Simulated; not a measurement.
Records of electronic-structure calculations.

```json
{"subject": "A hypothetical structure for Na2Mo", "lattice_ang": [[0.0, 3.5544, 3.5544], [3.5544, -0.0, 3.5544], [3.5544, 3.5544, -0.0]], "atoms": [["Mo", 1.0, 0.0, 0.0], ["Na", 0.75, 0.75, 0.75], ["Na", 0.25, 0.25, 0.25]], "method": "DFT, PBE, plane-wave PAW, files of the set soft_1, scalar-relativistic, no spin, cell and ions relaxed at zero pressure; PAW set soft_1", "program": "unnamed code", "settings": "cutoff 420 eV, 7×7×7 k-mesh, Fermi-Dirac occupations, smearing width 0.05 eV, PAW set soft 1", "cost": "1 run, 2.6 s in all on 4 threads of Arm Neoverse V2, shared host (the runs of this entry)", "notes": "The runs have no spin, and magnetism wasn’t tested.", "results": {"space_group_relaxed": "Fm-3m", "conventional_cell": "a = 7.109, b = 7.109, c = 7.109 Å; α = 90.0°, β = 90.0°, γ = 90.0°", "volume_per_atom": "29.94 Å³ (guess 23.42)"}}
```

[Logs are printed without paths, hosts, clocks, repeated set-up lines and the standing remarks that a program may print on its own settings, such as how far it seeks lower states.]

[Hosts, paths, dates, database ids (printed as entryN), source tags and the programs' standing remarks are cut or masked in the printed files.]
